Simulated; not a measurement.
# Simulated STM of Fe monolayer on Co(0001), started antiferromagnetic, part 2 of 3

What would an STM show on Fe monolayer on Co(0001), started antiferromagnetic at several biases?

Plane-wave DFT, PBE, built-in PAW (the session's first sound run).

So far, work function, upper face (eV): step 2 (relaxing the slab) 4.96.

In doubt: warnings of the run leave room for a lower electronic state, so energies may not be the lowest and differences between runs may mislead.

**3. Images and spectra**

This step: plane-wave DFT, PBE, built-in PAW; Tersoff-Hamann images.

In the Tersoff-Hamann model the current follows the density of the states between the Fermi level and the bias, at the tip's place. That density is a faint tail, so the mesh is dense, empty bands are added and converged tightly, and narrow windows give the spectrum.

Input file input.yaml:

```yaml
crystal:
  lattice:
    - [5.02, 0.0, 0.0]
    - [1.255, 2.1737237635, 0.0]
    - [0.0, 0.0, 25.14244]
  atoms:
    - { symbol: Co, position: [0.0, 0.0, 0.3380737908], spin: 1.7 }
    - { symbol: Co, position: [0.5, 0.0, 0.3380737908], spin: 1.7 }
    - { symbol: Co, position: [0.33333333, 0.66666667, 0.4190368954], spin: 1.7 }
    - { symbol: Co, position: [0.83333333, 0.66666667, 0.4190368954], spin: 1.7 }
    - { symbol: Co, position: [0.0010086245, -0.0006623084, 0.4996370944], spin: 1.7 }
    - { symbol: Co, position: [0.4984078056, 0.0019701814, 0.4990294723], spin: 1.7 }
    - { symbol: Co, position: [0.3367987988, 0.6635290454, 0.5792506711], spin: 1.7 }
    - { symbol: Co, position: [0.8325014297, 0.6677414127, 0.5782819103], spin: 1.7 }
    - { symbol: Fe, position: [0.0036441942, -0.0035322514, 0.6564964567], spin: 3.0 }
    - { symbol: Fe, position: [0.503404644, -0.0031256236, 0.6595628115], spin: -3.0 }
magnetization:
  spin_polarized: true
kpoints:
  mp_grid: { grid: [18, 30, 1] }
hamiltonian:
  xc: pbe
scf:
  occupations: { method: fermi_dirac, width: 0.05 }
  convergence: { dr2_threshold: 1.0e-09 }
  n_extra_bands: 22
efield:
  axis: 3
  dipole_correction: true
  ramp_position: 0.97
  ramp_width: 0.06
output:
  band_densities:
    - { e_range: [-0.2, 0] }
    - { e_range: [-0.7, 0] }
    - { e_range: [-1.5, 0] }
    - { e_range: [0, 0.2] }
    - { e_range: [0, 0.7] }
    - { e_range: [0, 1.5] }
    - { e_range: [-2.0, -1.8] }
    - { e_range: [-1.8, -1.6] }
    - { e_range: [-1.6, -1.4] }
    - { e_range: [-1.4, -1.2] }
    - { e_range: [-1.2, -1.0] }
    - { e_range: [-1.0, -0.8] }
    - { e_range: [-0.8, -0.6] }
    - { e_range: [-0.6, -0.4] }
    - { e_range: [-0.4, -0.2] }
    - { e_range: [0.2, 0.4] }
    - { e_range: [0.4, 0.6] }
    - { e_range: [0.6, 0.8] }
    - { e_range: [0.8, 1.0] }
    - { e_range: [1.0, 1.2] }
    - { e_range: [1.2, 1.4] }
    - { e_range: [1.4, 1.6] }
    - { e_range: [1.6, 1.8] }
    - { e_range: [1.8, 2.0] }
  band_residual_tolerance: 0.0001
  dos: { projected: true, e_range: [-5, 4] }
  write_potential: true
  write_density: true
  volumetric_format: npy
```

Command:

```console
> dft run input.yaml --threads 4 --pin off --max-ram 12288MiB --backend cpu --events-out ev --progress --plain --runs-dir out
```

Numbers of over 12 decimals in the logs are rounded to 6 here.

Log:

```text
Warning: the band count 106 (scf.n_extra_bands) hosts the net moment |M| = 13.6000 μB (N_el = 168) but caps the reachable moment at 2·n_bands − N_el = 44.0000 μB, below the 113 bands that the automatic rule leaves for it — a moment growing past the seed, or the majority channel's smearing tail, pins there with fewer empty majority states than that count leaves; raise or omit scf.n_extra_bands unless the cap is intended
[...]
Crystal: 10 atoms, lattice volume = 274.357 Å³
Basis set: ecut = 420 eV, 5391 PW (Γ)
Bands: 106, of which v1, the nominal top of the filled ones, is band 84 counted from 1 (83 counted from 0)
Symmetry: 1 space group operations
k-points: 272 of 540 (time reversal used)
[...]
Starting moments: Σ|m| = 19.6 μB on 10 of 10 sites
[...]
SCF iter   1: F=—  HF=-49962.872922 eV  |F-HF|=—  |Δ(HF+E_count)|=         —  Δρ=5.49e-2 (↑2.81e-2 ↓5.49e-2)  dr2=1.58e1  dr2_m=2.44e0  M=13.496 μB ∫|m|=18.986 μB  β_m=1.00  ethr=3.10e-3  p=0.000 e·Å  D=2.00e-6 V/Å  ΔV_dip=-0.00 eV  dr2_dipole=1.79e-1  V_vac-E_F(+/−)=7.48/7.48 eV  ⟨swp⟩=9.1  Hψ=270852  notcnv=0  defer=889
[...]
SCF iter  20: F=-49966.626586 eV  HF=-49966.626586 eV  |F-HF|=4.87e-10  |Δ(HF+E_count)|=  5.09e-11  Δρ=1.66e-7 (↑9.63e-8 ↓1.66e-7)  dr2=2.13e-10  dr2_m=9.24e-12  M=12.700 μB ∫|m|=19.004 μB  ethr=1.00e-12  p=0.001 e·Å  D=8.72e-4 V/Å  ΔV_dip=-0.02 eV  dr2_dipole=3.04e-12  V_vac-E_F(+/−)=4.97/4.99 eV  ⟨swp⟩=14.2  Hψ=213792  notcnv=0
SCF 1 converged in 20 iterations: F = -49966.626586 eV  dr2 = 2.13e-10
[...]
WARN: The input density's exchange-correlation potential varies sharply where the density is thin. Do not read a vacuum level from v_tot or v_xc, or from such a field of the output density. On a cell that repeats whose density bears no net charge and no dipole along the vacuum's axis use v_es (v_loc + v_h of the components); under efield.dipole_correction with no amplitude use v_es + v_field, which holds any external [...]
NSCF: frozen V_eff on 158 k-points
efield: sawtooth ramp at fractional position 0.9700 (kept from the solve that this one continues, or follows in the run), width 0.0600; the density the first Hamiltonian is built on has a dipole p = 0.001 e·Å; the dipole correction subtracts the counter field D = 8.72e-4 V/Å, which shifts the + side's vacuum level by -0.02 eV against the − side's; the planar-averaged density in the ramp window peaks in size at 1.4e-5 e/Å³
SCF converged after 20 iterations
Magnetization: 12.6996 μB (90.3498 up, 77.6502 down)
Absolute magnetization: 19.0081 μB (∫|ρ↑−ρ↓|, with the PAW one-centre terms)
[...]
Per-site moments (μB) at R_I (Å): [(1.814364, 1.030734), (1.817737, 1.030734), (1.742189, 1.021521), (1.738879, 1.024222), (1.688828, 1.012168), (1.661701, 1.017135), (1.392271, 0.999385), (1.477856, 1.009987), (2.283959, 0.999385), (-2.353816, 1.025184)]
Free energy (F): -49966.626586 eV
[...]
Internal energy: -49966.525896 eV  (E = F + TS)
E sigma→0 (E₀):  -49966.576241 eV
Entropy (-TS):   -0.100691 eV (-10.069 meV/atom)
Fermi energy:    4.581326 eV
Dipole field:    D = 0.000870 V/Å  (p = 0.001319 e·Å, saw-weighted, corrected)
Work function:   Φ+ = 4.9683 eV   Φ− = 4.9901 eV
[...]
--- Band table (eV; the first three rows and the last of 544) ---
  k-point 0 ↑: bands = [... 80 lower, 3.5647, 3.6003, 3.6532, 3.7213, 3.8321, 3.8371, 3.9174, 3.9272, ... 18 higher]
  k-point 1 ↑: bands = [... 80 lower, 3.4971, 3.5928, 3.6371, 3.7004, 3.7909, 3.8120, 3.8606, 3.8966, ... 18 higher]
  k-point 2 ↑: bands = [... 80 lower, 3.4637, 3.5449, 3.5877, 3.6133, 3.6828, 3.7662, 3.7908, 3.8954, ... 18 higher]
  k-point 271 ↓: bands = [... 80 lower, 5.0448, 5.2709, 5.3171, 5.4750, 5.5796, 5.7451, 5.7563, 5.8109, ... 18 higher]
--- Band densities, each state counted as filled ---
  window                                       electrons  max residual (eV)  cut levels
  e_range: [-0.2, 0]                 0.827778 + 1.792593             3.3e-6           0
  e_range: [-0.7, 0]                 3.827778 + 6.829630             3.3e-6           0
  e_range: [-1.5, 0]               13.792593 + 16.518519             3.3e-6           0
  e_range: [0, 0.2]                  0.651852 + 1.424074             1.1e-5           0
  e_range: [0, 0.7]                  2.881481 + 5.900000             4.7e-5           0
  e_range: [0, 1.5]                 4.853704 + 15.631481             4.9e-5           0
  e_range: [-2, -1.8]                2.264815 + 1.153704             2.8e-6           0
  e_range: [-1.8, -1.6]              2.250000 + 1.307407             2.8e-6           0
  e_range: [-1.6, -1.4]              2.279630 + 1.866667             2.8e-6           0
  e_range: [-1.4, -1.2]              2.016667 + 2.101852             2.7e-6           0
  e_range: [-1.2, -1]                2.855556 + 2.329630             2.7e-6           0
  e_range: [-1, -0.8]                2.764815 + 2.948148             2.8e-6           0
  e_range: [-0.8, -0.6]              2.342593 + 2.294444             2.7e-6           0
  e_range: [-0.6, -0.4]              0.887037 + 2.262963             2.8e-6           0
  e_range: [-0.4, -0.2]              1.040741 + 1.783333             2.8e-6           0
  e_range: [0.2, 0.4]                0.812963 + 1.755556             1.2e-5           0
  e_range: [0.4, 0.6]                1.064815 + 1.722222             4.7e-5           0
  e_range: [0.6, 0.8]                0.577778 + 2.287037             4.7e-5           0
  e_range: [0.8, 1]                  0.566667 + 2.735185             4.3e-5           0
  e_range: [1, 1.2]                  0.587037 + 3.577778             4.9e-5           0
  e_range: [1.2, 1.4]                0.444444 + 1.720370             4.0e-5           0
  e_range: [1.4, 1.6]                0.333333 + 0.750000             3.4e-5           0
  e_range: [1.6, 1.8]                0.420370 + 0.557407             4.6e-5           0
  e_range: [1.8, 2]                  0.298148 + 0.451852             4.0e-5           0
```

The job ended after 28 min (4 threads of Arm Neoverse V1, shared host; peak memory 8.6 GiB).

Reading the cycles: dr2 is the Hartree energy of the density residual (eV), the measure of convergence; HF is the Harris–Foulkes estimate of the energy, which meets the free energy F at convergence.

Numbers from this step:

```yaml
energy_at_zero_smearing: -49966.5762 eV
total_moment: 12.70 μB
work_function_upper_face: 4.968 eV
work_function_lower_face: 4.990 eV
dipole_along_the_normal: 0.001319 e·Å
decay_constant_at_minus_0p2_v: 1.158 Å⁻¹
decay_constant_at_minus_0p7_v: 1.196 Å⁻¹
decay_constant_at_minus_1p5_v: 1.234 Å⁻¹
decay_constant_at_plus_0p2_v: 1.125 Å⁻¹
decay_constant_at_plus_0p7_v: 1.129 Å⁻¹
decay_constant_at_plus_1p5_v: 1.079 Å⁻¹
step_between_the_vacuum_levels: -0.02186 eV
```

Tip height over the top atom over a1 and a2. Constant current at the density 8.504e-06 e/Å^3, sample bias +0.2 V, tip polarisation 0.4 along the up spin.

Ten even steps from '0' (3.94 Å) to '9' (4.05 Å):
```
000235789999875320
000235789999875320
000235789999875320
000235789999875320
000235789999875320
000235789999875320
000235789999875320
000235789999875320
000235789999865320
000235789999865320
000235789999865320
000235789999865320
000235789999865320
000235789999865320
000235789999865310
000235789999865310
000235789999865310
000235789999875320
```
Columns: a1 from 0 to 0.944; rows upwards: a2 from 0 to 0.944.

Tip height over the top atom over a1 and a2. Constant current at the density 9.492e-04 e/Å^3, sample bias +0.7 V, tip polarisation 0.4 along the up spin.

Ten even steps from '0' (2.19 Å) to '9' (2.69 Å):
```
001246799999865310
001246789999875320
001246789999875320
001245789999875421
001245789999875421
001345788998875421
111346788998865421
112346788988765421
112356788888765321
112356788988765321
112356789988764321
012356889988764321
012357899998764310
002357899998764210
001357899998764210
001356899998764210
001356899999864310
001346899999865310
```
Columns: a1 from 0 to 0.944; rows upwards: a2 from 0 to 0.944.

Tip height over the top atom over a1 and a2. Constant current at the density 1.043e-03 e/Å^3, sample bias -0.7 V, tip polarisation 0.4 along the up spin.

Ten even steps from '0' (2.445 Å) to '9' (2.542 Å):
```
444455677777655444
444456777777654443
334556788877654333
234456788887654322
123456789987654221
112456789988754211
012356789998764210
001246789998764310
001245789999865320
000135789999875421
000134689999876431
100124678999876542
211124578999877543
211124567888877654
322234567888877654
432234567788776654
433344567777766554
444445667777665554
```
Columns: a1 from 0 to 0.944; rows upwards: a2 from 0 to 0.944.

Tip height over the top atom over a1 and a2. Constant current at the density 3.608e-05 e/Å^3, sample bias -0.7 V.

Ten even steps from '_' (3.961 Å) to '@' (4.034 Å):
```
____..::==**##%%@@@@@@@@##**==--..__
____..::==**##%%@@@@@@@@##**==--..__
____..::==++##%%@@@@@@@@##**==--..__
____..::==++##%%@@@@@@@@##**==--..__
____..::==++##%%@@@@@@@@##**==--..__
____..::==++##%%@@@@@@@@##**==--..__
____..::==++##%%@@@@@@@@##**==--..__
____..::==**##%%@@@@@@@@##**==--..__
____..::==**##%%@@@@@@@@##**==--..__
____..::==**##%%@@@@@@@@##**==--..__
____..::==**##%%@@@@@@@@##**==--..__
____..::==**##%%@@@@@@@@##**==--..__
____..::==**##%%@@@@@@@@##**==--..__
____..::==**##%%@@@@@@@@##**==--..__
____..::==**##%%@@@@@@@@##**==--..__
____..::==**##%%@@@@@@@@##**==--..__
____..::==**##%%@@@@@@@@##**==--..__
____..::==**##%%@@@@@@@@##**==--..__
```
Columns: a1 from 0 to 0.944; rows upwards: a2 from 0 to 0.944.

Density over a1 and a2. Constant height 4 Å over the top atom, sample bias +0.2 V, tip polarisation 0.4 along the up spin.

Ten even steps from '0' (7.46 × 1e-6 e/Å³) to '9' (9.57 × 1e-6 e/Å³):
```
000134689999864310
000134689999864310
000134689999864310
000134689999864310
000134689999864310
000134689999864310
000134689999864310
000134689999864310
000134689999864310
000134689999864310
000134689999864310
000134689999864310
000134689999864310
000134689999864310
000134689999864310
000134689999864310
000134689999864310
000134689999864310
```
Columns: a1 from 0 to 0.944; rows upwards: a2 from 0 to 0.944.

Local density of states 4 A over the top atom against energy, zero at the Fermi level; values in e/(Å³ eV):

```
energy (eV)  mean over the cell  over the first top atom  over the second top atom  over Fe (atom 9)  over Co (atom 7)
      -1.90              6.9e-6                   6.2e-6                    7.2e-6            6.2e-6            7.8e-6
      -1.70              7.5e-6                   6.6e-6                    8.0e-6            6.6e-6            8.0e-6
      -1.50              1.3e-5                   1.2e-5                    1.3e-5            1.2e-5            1.4e-5
      -1.30              1.8e-5                   2.1e-5                    1.5e-5            2.1e-5            1.7e-5
      -1.10              4.0e-5                   4.7e-5                    3.3e-5            4.7e-5            3.8e-5
      -0.90              3.3e-5                   3.5e-5                    3.0e-5            3.5e-5            3.1e-5
      -0.70              3.2e-5                   2.7e-5                    3.6e-5            2.7e-5            3.4e-5
      -0.50              5.5e-5                   4.8e-5                    6.1e-5            4.8e-5            5.8e-5
      -0.30              6.7e-5                   6.3e-5                    7.0e-5            6.3e-5            6.8e-5
      -0.10              4.4e-5                   4.0e-5                    4.7e-5            4.0e-5            4.5e-5
       0.10              4.2e-5                   3.6e-5                    4.7e-5            3.6e-5            4.2e-5
       0.30              4.9e-5                   4.0e-5                    5.8e-5            4.0e-5            5.3e-5
       0.50              4.2e-5                   3.2e-5                    5.3e-5            3.2e-5            4.6e-5
       0.70              4.6e-5                   4.3e-5                    4.9e-5            4.3e-5            4.5e-5
       0.90              8.0e-5                   9.3e-5                    6.9e-5            9.3e-5            7.4e-5
       1.10              6.0e-5                   7.0e-5                    5.1e-5            7.0e-5            5.5e-5
       1.30              8.2e-5                   8.7e-5                    7.8e-5            8.7e-5            8.1e-5
       1.50              8.9e-5                   8.8e-5                    9.0e-5            8.8e-5            9.0e-5
       1.70              1.2e-4                   1.2e-4                    1.3e-4            1.2e-4            1.2e-4
       1.90              1.5e-4                   1.5e-4                    1.5e-4            1.5e-4            1.5e-4
```

The spin polarisation of the vacuum states at 4 A by energy, zero at the Fermi level:

```
energy (eV)  mean over the cell  over the first top atom  over the second top atom  over Fe (atom 9)  over Co (atom 7)
      -1.90              0.0805                    0.278                   -0.0819             0.278           0.00579
      -1.70               0.139                    0.361                   -0.0343             0.361            0.0533
      -1.50               0.287                    0.496                    0.0810             0.496             0.236
      -1.30               0.278                    0.556                   -0.0977             0.556             0.119
      -1.10               0.471                    0.656                     0.220             0.656             0.341
      -0.90               0.231                    0.471                   -0.0464             0.471             0.104
      -0.70              -0.296                   0.0381                    -0.542            0.0381            -0.464
      -0.50              -0.452                   -0.244                    -0.616            -0.244            -0.522
      -0.30              -0.411                   -0.252                    -0.557            -0.252            -0.450
      -0.10              -0.194                   -0.146                    -0.240            -0.146            -0.183
       0.10              0.0568                   0.0704                    0.0512            0.0704             0.111
       0.30               0.341                    0.242                     0.420             0.242             0.401
       0.50               0.368                    0.164                     0.498             0.164             0.445
       0.70               0.104                   -0.152                     0.333            -0.152             0.272
       0.90              -0.448                   -0.670                    -0.148            -0.670            -0.304
       1.10              -0.208                   -0.389                    0.0384            -0.389           -0.0773
       1.30               0.156                 -0.00436                     0.327          -0.00436             0.226
       1.50               0.249                    0.200                     0.289             0.200             0.279
       1.70              0.0387                   0.0107                    0.0657            0.0107            0.0630
       1.90              0.0708                   0.0505                    0.0890            0.0505            0.0796
```

States from -1.5 to 0 eV. Planar mean of the window's density against height over the top atom:

```csv
height over the top atom (Å),planar mean of the window's density (e/Å³)
1.50,0.0207
1.75,0.0123
2.00,0.00703
2.25,0.00397
2.50,0.00221
2.75,0.00123
3.00,6.8e-4
3.25,3.7e-4
3.50,2.0e-4
3.75,1.1e-4
4.00,5.9e-5
4.25,3.2e-5
4.50,1.7e-5
4.75,9.1e-6
5.00,4.9e-6
5.25,2.6e-6
5.50,1.4e-6
5.75,7.4e-7
6.00,4.0e-7
6.25,2.1e-7
6.50,1.1e-7
6.75,6.1e-8
7.00,3.3e-8
```

Projected DOS per atom over height of the atomic layer and energy from the Fermi level. Layers: Co2 Co2 Co2 Co2 Fe2 from below.

Ten even steps from '_' (0.11 states/eV) to '@' (2.92 states/eV), each cell a mean:
```
__________
__________
__________
__________
__________
________..
::------==
++++++++**
==--::--##
--::----++
------++++
@@%%@@%%==
@@%%%%##++
%%**++**++
**++++****
@@####**##
****##++++
--======++
========++
::----==--
::------::
..::::::..
```
Columns: height of the atomic layer (Å) from 8.5 to 16.5; rows upwards: energy from the Fermi level (eV) from -4.97 to 3.92.

Site moment by atom:

```
atom  site moment (μB)
 Co1              1.81
 Co2              1.82
 Co3              1.74
 Co4              1.74
 Co5              1.69
 Co6              1.66
 Co7              1.39
 Co8              1.48
 Fe9              2.28
Fe10             -2.35
```

Spin density in the ca plane at fractional y = 0.000, with atoms of Co and Fe within 0.2 Å of it.

Values in e/Å³, 7 rows by 16 columns, each cell a mean:
```
 0.3  1.0  0.0  0.0  0.2  1.0  0.0  0.0  0.3  1.1  0.1  0.0  0.0  0.0  0.0  0.0
 0.0  0.0  0.0  0.1  0.0  0.0  0.0  0.1  0.0  0.0  0.0  0.0  0.0  0.0  0.0  0.0
 0.1  0.4  0.0  0.0  0.1  0.4  0.0  0.0 -0.2 -0.7 -0.1  0.0  0.0  0.0  0.0  0.0
 0.6  2.6  0.0  0.0  0.3  2.5  0.0  0.0 -0.5 -2.7 -0.1  0.0  0.0  0.0  0.0  0.0
 0.0  0.1  0.0  0.1  0.0  0.1  0.0  0.1 -0.1 -0.2  0.0  0.0  0.0  0.0  0.0  0.0
 0.0  0.0  0.0  0.1  0.0  0.0  0.0  0.1  0.0  0.1  0.0  0.0  0.0  0.0  0.0  0.0
 0.5  2.1  0.0  0.0  0.3  2.1  0.0  0.0  0.6  2.1  0.1  0.0  0.0  0.0  0.0  0.0
```
Columns run along c (16.0 Å, from fractional 0.30 to 0.94 of the cell), rows up along a (5.0 Å). Atoms in or near the plane, at fractional coordinates: Co at (0.34, 0.00), Co at (0.34, 0.50), Co at (0.50, 0.00), Co at (0.50, 0.50), Fe at (0.66, 0.00), Fe at (0.66, 0.50).

Band density in the ca plane at fractional y = 0.000, with atoms of Co and Fe within 0.2 Å of it.

Values in Å⁻³, 7 rows by 16 columns, each cell a mean:
```
0.04 0.12 0.00 0.00 0.02 0.11 0.01 0.00 0.04 0.13 0.00 0.00 0.00 0.00 0.00 0.00
0.01 0.01 0.01 0.02 0.00 0.00 0.01 0.02 0.01 0.01 0.00 0.00 0.00 0.00 0.00 0.00
0.02 0.05 0.01 0.01 0.02 0.05 0.01 0.01 0.02 0.10 0.01 0.00 0.00 0.00 0.00 0.00
0.06 0.24 0.00 0.00 0.05 0.30 0.00 0.00 0.05 0.34 0.01 0.00 0.00 0.00 0.00 0.00
0.01 0.02 0.00 0.01 0.01 0.02 0.01 0.02 0.01 0.04 0.01 0.00 0.00 0.00 0.00 0.00
0.01 0.01 0.01 0.01 0.01 0.01 0.01 0.02 0.01 0.02 0.00 0.00 0.00 0.00 0.00 0.00
0.06 0.23 0.00 0.00 0.03 0.21 0.01 0.00 0.05 0.24 0.00 0.00 0.00 0.00 0.00 0.00
```
Columns run along c (16.0 Å, from fractional 0.30 to 0.94 of the cell), rows up along a (5.0 Å). Atoms in or near the plane, at fractional coordinates: Co at (0.34, 0.00), Co at (0.34, 0.50), Co at (0.50, 0.00), Co at (0.50, 0.50), Fe at (0.66, 0.00), Fe at (0.66, 0.50).

(Continued in part 3 of 3.)

[Logs are printed without paths, hosts, clocks, repeated set-up lines and the standing remarks that a program may print on its own settings, such as how far it seeks lower states.]

[Hosts, paths, dates, database ids (printed as entryN), source tags and the programs' standing remarks are cut or masked in the printed files.]
